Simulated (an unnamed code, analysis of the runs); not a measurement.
# linear P chain: one bond drawn out, part 2 of 4

Aim: how does the conductance of a linear P chain fall as one bond is opened?

unnamed code; DFT PBE, plane waves, PAW; relaxation of a chain's period (the session's first sound run).

So far, conductance of the lead as this run defines it (G₀): step 3 (the perfect wire) 3.00.

## (4) Transmission, stretch of the bond -0.2 Å

This step: DFT PBE, plane waves, PAW; transmission of a junction in a chain (unnamed code).

System of this step: linear P chain. The cell holds 15 atoms: 15 P. Cell: a = 7.500 Å, b = 7.500 Å, c = 31.299 Å, α = 90.0°, β = 90.0°, γ = 90.0°. Vacuum lies along a and b. The structure's axis is c.

The cell is now read as a scatterer between two semi-infinite leads, named by two sites one period apart. The scattering states in its self-consistent potential are matched to the leads' states at each energy. One point across is taken, as for a wire in vacuum.

input.yaml

```yaml
crystal:
  lattice:
    - [7.5, 0.0, 0.0]
    - [0.0, 7.5, 0.0]
    - [0.0, 0.0, 31.2994033053]
  atoms:
    - { symbol: P, position: [0.5, 0.5, 0.0] }
    - { symbol: P, position: [0.5, 0.5, 0.06709266] }
    - { symbol: P, position: [0.5, 0.5, 0.13418532] }
    - { symbol: P, position: [0.5, 0.5, 0.20127798] }
    - { symbol: P, position: [0.5, 0.5, 0.26837064] }
    - { symbol: P, position: [0.5, 0.5, 0.335463299] }
    - { symbol: P, position: [0.5, 0.5, 0.402555959] }
    - { symbol: P, position: [0.5, 0.5, 0.463258721] }
    - { symbol: P, position: [0.5, 0.5, 0.530351381] }
    - { symbol: P, position: [0.5, 0.5, 0.597444041] }
    - { symbol: P, position: [0.5, 0.5, 0.664536701] }
    - { symbol: P, position: [0.5, 0.5, 0.73162936] }
    - { symbol: P, position: [0.5, 0.5, 0.79872202] }
    - { symbol: P, position: [0.5, 0.5, 0.86581468] }
    - { symbol: P, position: [0.5, 0.5, 0.93290734] }
kpoints:
  mp_grid: { grid: [1, 1, 4] }
scf:
  occupations: { method: fermi_dirac, width: 0.05 }
hamiltonian:
  xc: pbe
output:
  transmission:
    e_range: [-2, 2]
    de: 0.035
    kmesh: [1, 1]
    reduced_basis: true
    leads: [[14, 0]]
  dos: { projected: true, e_range: [-4, 3] }
  write_potential: true
  write_density: true
  volumetric_format: npy
```

On the command line:

```sh
$ dft run input.yaml --threads 4 --pin off --max-ram 8192MiB --backend cpu --events-out ev --progress --plain --runs-dir out
```

Numbers of over 12 decimals in the logs are rounded to 6 here.

The log of the run:

```text
[...]
Crystal: 15 atoms, lattice volume = 1760.591 Å³
Basis set: ecut = 420 eV, 34449 PW (Γ)
Bands: 53, of which v1, the nominal top of the filled ones, is band 38 counted from 1 (37 counted from 0)
Symmetry: 16 space group operations
[...]
k-points: 3 of 4
[...]
SCF iter   1: F=—  HF=-11317.273342 eV  |F-HF|=—  |Δ(HF+E_count)|=         —  Δρ=1.90e-3  dr2=8.08e-2  ethr=1.77e-3  ⟨swp⟩=8.0  Hψ=847  notcnv=0  defer=2
[...]
SCF iter   8: F=-11317.390245 eV  HF=-11317.390245 eV  |F-HF|=3.36e-9  |Δ(HF+E_count)|=   2.82e-7  Δρ=6.47e-7  dr2=1.17e-8  ethr=1.33e-10  ⟨swp⟩=11.3  Hψ=591  notcnv=0
SCF 1 converged in 8 iterations: F = -11317.390245 eV  dr2 = 1.17e-8
[...]
transmission: 39 of 234 steps passed
transmission: 78 of 234 steps passed
[...]
transmission: 234 of 234 steps passed
WARN: The output density's exchange-correlation potential varies sharply where the density is thin. Do not read a vacuum level from v_tot or v_xc, or from such a field of the output density. On a cell that repeats whose density bears no net charge and no dipole along the vacuum's axis use v_es (v_loc + v_h of the components); under efield.dipole_correction with no amplitude use v_es + v_field, which holds any externa [...]
SCF converged after 8 iterations
Free energy (F): -11317.390245 eV
[...]
Internal energy: -11317.305436 eV  (E = F + TS)
E sigma→0 (E₀):  -11317.347841 eV
Entropy (-TS):   -0.084810 eV (-5.654 meV/atom)
Fermi energy:    -3.460501 eV
[...]
--- Band table (eV) ---
  k-point 0: bands = [... 34 lower, -4.1054, -4.0247, -4.0247, -2.9203, -2.9203, -2.8748, -2.8305, -2.8305, ... 11 higher]
  k-point 1: bands = [... 34 lower, -4.3245, -3.7889, -3.7889, -3.3742, -3.1955, -3.1955, -2.5433, -2.5433, ... 11 higher]
  k-point 2: bands = [... 34 lower, -4.0377, -3.8690, -3.5309, -3.5309, -3.4682, -3.4682, -2.2506, -2.2506, ... 11 higher]
--- Transmission ---
  basis      : 497 plane waves across, 39 finite elements along
  points     : 1, standing for a mesh of 1 x 1
[...]
crystal 0  : P1, at the sites [14, 0], period 2.1000 Å, over 31.50 Å; its Hamiltonian steps by up to 21.1 meV
[...]
filled         : 21.9 meV over the level at which it is neutral
    channels       : 3.000000e0 a spin
[...]
junction   : crystal 0 to crystal 0, -1.75 to 27.45 Å
    transmission   : 2.893432e0 a spin
    error estimate : 1.201137e-3 a spin from the reduction of the transverse basis, at the most 1.318343e-3 at -1.965000 eV
    conductance    : 3.9851e14 S/m² at 300 K (3.9851e14 on every other energy)
    error estimate : 0.0 % from the energy spacing and 0.0 % from band edges of the leads and from resonances (wavevectors taken as independent; lower de), 0.0 % from the reduction of the transverse basis, 0.0 % from the steps of its leads' Hamiltonians or their offsets (lay more layers), 0.0 % from the distance to neutral
    resistance     : 8.9438e-5 Ω µm² beyond half of each lead's own
```

Wall time 12 s (4 threads of Intel Xeon Gold 6455B (Sapphire Rapids), shared host); peak memory 2.2 GiB; 43 s of CPU time.

Numbers from this step:

| Item | Value |
| --- | --- |
| energy at zero smearing | -11317.3478 eV |
| transmission at the energy nearest the Fermi level, one spin | 2.893 |
| step of the lead's Hamiltonian | 21.1 meV |
| conductance of the junction | 2.893 G₀ |

Transmission, one spin against energy, zero at the Fermi level:

| energy (eV) | transmission, one spin |
| --- | --- |
| -2.000 | 2.53 |
| -1.895 | 2.56 |
| -1.790 | 2.58 |
| -1.685 | 2.61 |
| -1.615 | 2.63 |
| -1.510 | 2.67 |
| -1.405 | 2.71 |
| -1.300 | 2.74 |
| -1.195 | 2.77 |
| -1.090 | 2.79 |
| -0.985 | 2.80 |
| -0.915 | 2.81 |
| -0.810 | 2.81 |
| -0.705 | 2.83 |
| -0.600 | 2.84 |
| -0.495 | 2.85 |
| -0.390 | 2.87 |
| -0.285 | 2.88 |
| -0.215 | 2.88 |
| -0.110 | 2.89 |
| -0.005 | 2.89 |
| 0.100 | 2.89 |
| 0.205 | 2.89 |
| 0.310 | 2.88 |
| 0.415 | 2.87 |
| 0.485 | 2.86 |
| 0.590 | 2.85 |
| 0.695 | 2.84 |
| 0.800 | 2.84 |
| 0.905 | 2.83 |
| 1.010 | 2.83 |
| 1.115 | 2.83 |
| 1.185 | 2.84 |
| 1.290 | 2.84 |
| 1.395 | 2.84 |
| 1.500 | 2.84 |
| 1.605 | 2.84 |
| 1.710 | 2.84 |
| 1.815 | 2.83 |
| 1.885 | 2.83 |

The open channels of the lead, one spin stays at 3 for energy from -2 to 1.99 eV.

Projected DOS an atom over height of the atomic layer and energy from the Fermi level. Layers: P P P P P P P P P P P P P P P (hydrogen named only where alone); broadened by a Gaussian of 0.15 eV, since few k-points sample the long cell.

Ten even steps from '_' (0.11 states/eV) to '@' (3.02 states/eV), each cell a mean:
```
..__......__....__......__....
............................__
....__................__....__
....__......____......__....__
....::__....____....__::....::
....::................::....::
............____............__
::........................::..
..::..::..::....::..::..::....
__::..::..::....::..::..::__::
::::..::..::....::..::..::::..
--..::::..--....--..::::..--..
..::--..::::....::::..--::..--
::--::..----....----..::--::--
----::--++--....--++--::------
======**++::....::++**======++
******++==::----::==++******++
::::::::::--@@@@--::::::::::::
__________::++++::____________
______________________________
______________________________
....____________________......
```
Columns: height of the atomic layer (Å) from 4.2e-9 to 29.2; rows upwards: energy from the Fermi level (eV) from -3.98 to 1.47.

By hand: the program gives 3.9851 × 10^14 S/m² over the cell's cross-section of 56.25 Å² = 5.625 × 10^-19 m², so one cell conducts 2.242 × 10^-4 S. Divided by G0 = 2e²/h = 7.748 × 10^-5 S this is 2.89 G0, a resistance of 4.46 kΩ.

The conductance is 2.89 G₀, with 3 channels a spin open in the lead. The lead's Hamiltonian steps by 21.1 meV, which the program lets pass, though it counts in the error estimate.

## (5) Transmission, stretch of the bond 0.3 Å

The bond is now opened by 0.3 Å, the other bonds kept.

The cell differs from the one that the last finished run ended in (c 31.299 → 31.799 Å).

input.yaml, the sections that differ from step 4:

```yaml
crystal:
  lattice:
    - [7.5, 0.0, 0.0]
    - [0.0, 7.5, 0.0]
    - [0.0, 0.0, 31.7994033053]
  atoms:
    - { symbol: P, position: [0.5, 0.5, 0.0] }
    - { symbol: P, position: [0.5, 0.5, 0.066037724] }
    - { symbol: P, position: [0.5, 0.5, 0.132075448] }
    - { symbol: P, position: [0.5, 0.5, 0.198113172] }
    - { symbol: P, position: [0.5, 0.5, 0.264150896] }
    - { symbol: P, position: [0.5, 0.5, 0.33018862] }
    - { symbol: P, position: [0.5, 0.5, 0.396226344] }
    - { symbol: P, position: [0.5, 0.5, 0.471698208] }
    - { symbol: P, position: [0.5, 0.5, 0.537735932] }
    - { symbol: P, position: [0.5, 0.5, 0.603773656] }
    - { symbol: P, position: [0.5, 0.5, 0.66981138] }
    - { symbol: P, position: [0.5, 0.5, 0.735849104] }
    - { symbol: P, position: [0.5, 0.5, 0.801886828] }
    - { symbol: P, position: [0.5, 0.5, 0.867924552] }
    - { symbol: P, position: [0.5, 0.5, 0.933962276] }
# kpoints, scf, hamiltonian, output: as in step 4
```

The log of the run:

```text
[...]
Crystal: 15 atoms, lattice volume = 1788.716 Å³
Basis set: ecut = 420 eV, 34979 PW (Γ)
Bands: 53, of which v1, the nominal top of the filled ones, is band 38 counted from 1 (37 counted from 0)
Symmetry: 16 space group operations
[...]
k-points: 3 of 4
[...]
SCF iter   1: F=—  HF=-11317.440998 eV  |F-HF|=—  |Δ(HF+E_count)|=         —  Δρ=2.42e-3  dr2=6.87e-1  ethr=1.77e-3  ⟨swp⟩=7.7  Hψ=810  notcnv=0
[...]
SCF iter   8: F=-11317.516561 eV  HF=-11317.516561 eV  |F-HF|=7.91e-8  |Δ(HF+E_count)|=   1.70e-7  Δρ=1.05e-6  dr2=3.01e-8  ethr=1.33e-10  ⟨swp⟩=11.0  Hψ=746  notcnv=0
SCF 1 converged in 8 iterations: F = -11317.516561 eV  dr2 = 3.01e-8
[...]
transmission: 40 of 240 steps passed
transmission: 80 of 240 steps passed
[...]
transmission: 240 of 240 steps passed
[...]
SCF converged after 8 iterations
Free energy (F): -11317.516561 eV
[...]
Internal energy: -11317.426778 eV  (E = F + TS)
E sigma→0 (E₀):  -11317.471669 eV
Entropy (-TS):   -0.089783 eV (-5.986 meV/atom)
Fermi energy:    -3.531669 eV
[...]
--- Band table (eV) ---
  k-point 0: bands = [... 34 lower, -4.1113, -3.9771, -3.9771, -3.1293, -2.9768, -2.9768, -2.8781, -2.8301, ... 11 higher]
  k-point 1: bands = [... 34 lower, -4.2936, -3.7773, -3.7773, -3.5842, -3.2117, -3.2117, -2.5851, -2.5851, ... 11 higher]
  k-point 2: bands = [... 34 lower, -4.2824, -4.0310, -3.5540, -3.5540, -3.4490, -3.4490, -2.3360, -2.3360, ... 11 higher]
--- Transmission ---
  basis      : 497 plane waves across, 40 finite elements along
  points     : 1, standing for a mesh of 1 x 1
[...]
filled         : 26.8 meV under the level at which it is neutral
    channels       : 3.000000e0 a spin
[...]
junction   : crystal 0 to crystal 0, -1.75 to 27.95 Å
    transmission   : 2.721425e0 a spin
[...]
conductance    : 3.7477e14 S/m² at 300 K (3.7477e14 on every other energy)
[...]
resistance     : 2.4841e-4 Ω µm² beyond half of each lead's own
```

Run time: 12 s. Hardware: 4 threads; peak memory 2.2 GiB; 43 s of CPU time.

This step gave:

- energy at zero smearing: -11317.4717 eV
- transmission at the energy nearest the Fermi level, one spin: 2.721
- step of the lead's Hamiltonian: 31.6 meV
- conductance of the junction: 2.721 G₀

Transmission, one spin against energy, zero at the Fermi level:

| energy (eV) | transmission, one spin |
| --- | --- |
| -2.00 | 1.96 |
| -1.90 | 2.03 |
| -1.79 | 2.07 |
| -1.69 | 2.08 |
| -1.58 | 2.10 |
| -1.48 | 2.14 |
| -1.37 | 2.20 |
| -1.23 | 2.29 |
| -1.12 | 2.35 |
| -1.02 | 2.40 |
| -0.92 | 2.44 |
| -0.81 | 2.47 |
| -0.70 | 2.50 |
| -0.60 | 2.54 |
| -0.49 | 2.58 |
| -0.39 | 2.62 |
| -0.28 | 2.66 |
| -0.18 | 2.69 |
| -0.07 | 2.71 |
| -0.01 | 2.72 |
| 0.07 | 2.73 |
| 0.10 | 2.73 |
| 0.17 | 2.72 |
| 0.28 | 2.71 |
| 0.38 | 2.69 |
| 0.48 | 2.66 |
| 0.59 | 2.64 |
| 0.69 | 2.62 |
| 0.80 | 2.60 |
| 0.91 | 2.60 |
| 1.01 | 2.60 |
| 1.11 | 2.60 |
| 1.22 | 2.61 |
| 1.36 | 2.62 |
| 1.47 | 2.63 |
| 1.57 | 2.63 |
| 1.68 | 2.63 |
| 1.78 | 2.62 |
| 1.89 | 2.61 |
| 1.99 | 2.59 |

Projected DOS an atom over height of the atomic layer and energy from the Fermi level. Layers: P P P P P P P P P P P P P P P (hydrogen named only where alone); broadened by a Gaussian of 0.15 eV, since few k-points sample the long cell.

Ten even steps from '_' (0.06 states/eV) to '@' (2.14 states/eV), each cell a mean:
```
..::..__..::....::..__..::....
....::::..::::::::..::::....--
....--::..::::::::..::--....--
............::::..............
--::..--::..----..::--..::--..
::::..--::::----::::--..::::..
..::::::--..----..--::::::..--
..--::::--..----..--::::--..--
--..--..--..----..--..--..--..
--..--..--..----..--..--..--..
::==::----::====::----::==::==
::--::==::::====::::==::--::--
==--::++::--====--::++::--==::
----++==..++++++++..==++----==
==++++--==%%++++%%==--++++====
####**##@@@@++++@@@@##**######
%%%%%%@@@@**::::**@@@@%%%%%%%%
------::::..____..::::--------
____________________________..
______________________________
______________________________
______________________________
```
Columns: height of the atomic layer (Å) from 0 to 29.7 (not evenly spaced); rows upwards: energy from the Fermi level (eV) from -3.98 to 1.47.

The conductance is 2.72 G₀, with 3 channels a spin open in the lead. The conductance is 0.94 times that of the last run that gave one. The lead's Hamiltonian steps by 31.6 meV, which the program calls too much for a lead.

## (6) Conductance and thermopower from T(E)

This step: Landauer integrals over the computed T(E), interpolated linearly between its energies (analysis of the runs above).

Conductance and thermopower are moments of T(E) over the thermal window; sliding the window along E stands for a gate that leaves T(E) rigid.

This step gave:

```yaml
conductance_at_300_k_interpolated_from_t_e: 2.721 G₀
thermopower_at_300_k: -0.2328 μV/K
lorenz_number_over_l0: 0.9981
```

T(E) held rigid; rough near sharp steps of T(E). The conductance at 300 K by shift of the leads' level:

| shift of the leads' level (eV) | conductance at 300 K (G₀) |
| --- | --- |
| -1.65 | 2.09 |
| -1.55 | 2.11 |
| -1.40 | 2.18 |
| -1.30 | 2.25 |
| -1.20 | 2.31 |
| -1.10 | 2.36 |
| -0.95 | 2.43 |
| -0.85 | 2.46 |
| -0.75 | 2.49 |
| -0.65 | 2.52 |
| -0.50 | 2.57 |
| -0.40 | 2.61 |
| -0.30 | 2.65 |
| -0.15 | 2.70 |
| -0.05 | 2.71 |
| 0.05 | 2.72 |
| 0.15 | 2.72 |
| 0.30 | 2.70 |
| 0.40 | 2.68 |
| 0.50 | 2.66 |
| 0.65 | 2.63 |
| 0.75 | 2.61 |
| 0.85 | 2.60 |
| 0.95 | 2.60 |
| 1.10 | 2.60 |
| 1.20 | 2.61 |
| 1.30 | 2.62 |
| 1.40 | 2.62 |
| 1.55 | 2.63 |
| 1.65 | 2.63 |

T(E) held rigid; rough near sharp steps of T(E). Thermopower at 300 K against shift of the leads' level:

| shift of the leads' level (eV) | thermopower at 300 K (μV/K) |
| --- | --- |
| -1.65 | -0.694 |
| -1.55 | -1.21 |
| -1.40 | -1.92 |
| -1.30 | -2.05 |
| -1.20 | -1.88 |
| -1.10 | -1.55 |
| -0.95 | -1.07 |
| -0.85 | -0.909 |
| -0.75 | -0.889 |
| -0.65 | -0.965 |
| -0.50 | -1.09 |
| -0.40 | -1.09 |
| -0.30 | -0.977 |
| -0.15 | -0.648 |
| -0.05 | -0.374 |
| 0.05 | -0.0941 |
| 0.15 | 0.166 |
| 0.30 | 0.476 |
| 0.40 | 0.600 |
| 0.50 | 0.637 |
| 0.65 | 0.529 |
| 0.75 | 0.374 |
| 0.85 | 0.190 |
| 0.95 | 0.0144 |
| 1.10 | -0.172 |
| 1.20 | -0.222 |
| 1.30 | -0.210 |
| 1.40 | -0.149 |
| 1.55 | 0.00312 |
| 1.65 | 0.118 |

The two levels move by half the bias each and T(E) is held rigid. Table of current from the zero-bias T(E) by bias:

| bias (V) | current from the zero-bias T(E) (μA) |
| --- | --- |
| 0.000 | 0 |
| 0.100 | 21.1 |
| 0.200 | 42.1 |
| 0.300 | 63.1 |
| 0.400 | 84.1 |
| 0.500 | 105 |
| 0.600 | 126 |
| 0.700 | 146 |
| 0.800 | 167 |
| 0.900 | 188 |
| 1.000 | 208 |
| 1.100 | 228 |
| 1.200 | 248 |
| 1.300 | 268 |
| 1.400 | 288 |
| 1.500 | 308 |
| 1.600 | 328 |
| 1.700 | 347 |
| 1.800 | 367 |
| 1.900 | 386 |
| 2.000 | 406 |

By hand, Mott's formula: S = −(π²k²T/3e) d ln T/dE, and π²k²T/3e = 7.33 μV/K × eV at 300 K. The computed T is 2.71 at -0.075 eV and 2.73 at +0.065 eV, so d ln T/dE ≈ 0.0337 per eV and S ≈ -0.247 μV/K, against -0.233 from the integrals.

The thermopower is -0.233 μV/K. The Lorenz ratio is 1.00, where the Wiedemann-Franz law gives 1. Moving the level by up to 0.1 eV either way gives -0.51 to 0.040 μV/K.

## (7) The open system, stretch of the bond 0.7 Å

This step: DFT PBE, plane waves, PAW; transmission of a junction in a chain (unnamed code).

The bond is now opened by 0.7 Å, the other bonds kept.

The cell differs from the one that the last finished run ended in (c 31.799 → 32.199 Å).

input.yaml, the sections that differ from step 5:

```yaml
crystal:
  lattice:
    - [7.5, 0.0, 0.0]
    - [0.0, 7.5, 0.0]
    - [0.0, 0.0, 32.1994033053]
  atoms:
    - { symbol: P, position: [0.5, 0.5, 0.0] }
    - { symbol: P, position: [0.5, 0.5, 0.065217364] }
    - { symbol: P, position: [0.5, 0.5, 0.130434729] }
    - { symbol: P, position: [0.5, 0.5, 0.195652093] }
    - { symbol: P, position: [0.5, 0.5, 0.260869458] }
    - { symbol: P, position: [0.5, 0.5, 0.326086822] }
    - { symbol: P, position: [0.5, 0.5, 0.391304187] }
    - { symbol: P, position: [0.5, 0.5, 0.478261084] }
    - { symbol: P, position: [0.5, 0.5, 0.543478449] }
    - { symbol: P, position: [0.5, 0.5, 0.608695813] }
    - { symbol: P, position: [0.5, 0.5, 0.673913178] }
    - { symbol: P, position: [0.5, 0.5, 0.739130542] }
    - { symbol: P, position: [0.5, 0.5, 0.804347907] }
    - { symbol: P, position: [0.5, 0.5, 0.869565271] }
    - { symbol: P, position: [0.5, 0.5, 0.934782636] }
# kpoints, scf, hamiltonian, output: as in step 5
```

The log of the run:

```text
[...]
Crystal: 15 atoms, lattice volume = 1811.216 Å³
Basis set: ecut = 420 eV, 35507 PW (Γ)
Bands: 53, of which v1, the nominal top of the filled ones, is band 38 counted from 1 (37 counted from 0)
Symmetry: 16 space group operations
[...]
k-points: 3 of 4
[...]
basis      : 497 plane waves across, 41 finite elements along
  points     : 1, standing for a mesh of 1 x 1
[...]
filled         : 72.9 meV under the level at which it is neutral
    channels       : 3.000000e0 a spin
[...]
junction   : crystal 0 to crystal 0, -1.75 to 28.35 Å
    transmission   : 1.659964e0 a spin
[...]
conductance    : 2.2855e14 S/m² at 300 K (2.2857e14 on every other energy)
[...]
resistance     : 1.9554e-3 Ω µm² beyond half of each lead's own
[key lines of the parts left out:]
SCF converged after 8 iterations
Free energy (F): -11317.276092 eV
Fermi energy:    -3.587316 eV
```

The job ended after 12 s (4 threads; peak memory 2.2 GiB).

Transmission, one spin against energy, zero at the Fermi level:

| energy (eV) | transmission, one spin |
| --- | --- |
| -2.000 | 0.733 |
| -1.895 | 0.783 |
| -1.790 | 0.811 |
| -1.685 | 0.822 |
| -1.615 | 0.826 |
| -1.510 | 0.838 |
| -1.405 | 0.863 |
| -1.300 | 0.902 |
| -1.195 | 0.952 |
| -1.090 | 1.01 |
| -0.985 | 1.06 |
| -0.915 | 1.10 |
| -0.810 | 1.15 |
| -0.705 | 1.19 |
| -0.600 | 1.25 |
| -0.495 | 1.31 |
| -0.390 | 1.38 |
| -0.285 | 1.47 |
| -0.215 | 1.52 |
| -0.110 | 1.60 |
| -0.005 | 1.66 |
| 0.100 | 1.69 |
| 0.135 | 1.69 |
| 0.205 | 1.69 |
| 0.310 | 1.66 |
| 0.415 | 1.62 |
| 0.485 | 1.59 |
| 0.590 | 1.54 |
| 0.695 | 1.50 |
| 0.800 | 1.48 |
| 0.905 | 1.47 |
| 1.010 | 1.47 |
| 1.115 | 1.48 |
| 1.185 | 1.49 |
| 1.290 | 1.51 |
| 1.395 | 1.53 |
| 1.500 | 1.54 |
| 1.605 | 1.55 |
| 1.710 | 1.55 |
| 1.815 | 1.53 |
| 1.885 | 1.52 |

The conductance is 1.66 G₀, with 3 channels a spin open in the lead. The conductance is 0.61 times that of the last run that gave one. The lead's Hamiltonian steps by 50.8 meV, which the program calls too much for a lead.

(Continued in part 3 of 4.)

[Logs are printed without paths, hosts, clocks, repeated set-up lines and the standing remarks that a program may print on its own settings, such as how far it seeks lower states.]

[Hosts, paths, dates, database ids (printed as entryN), source tags and the programs' standing remarks are cut or masked in the printed files.]
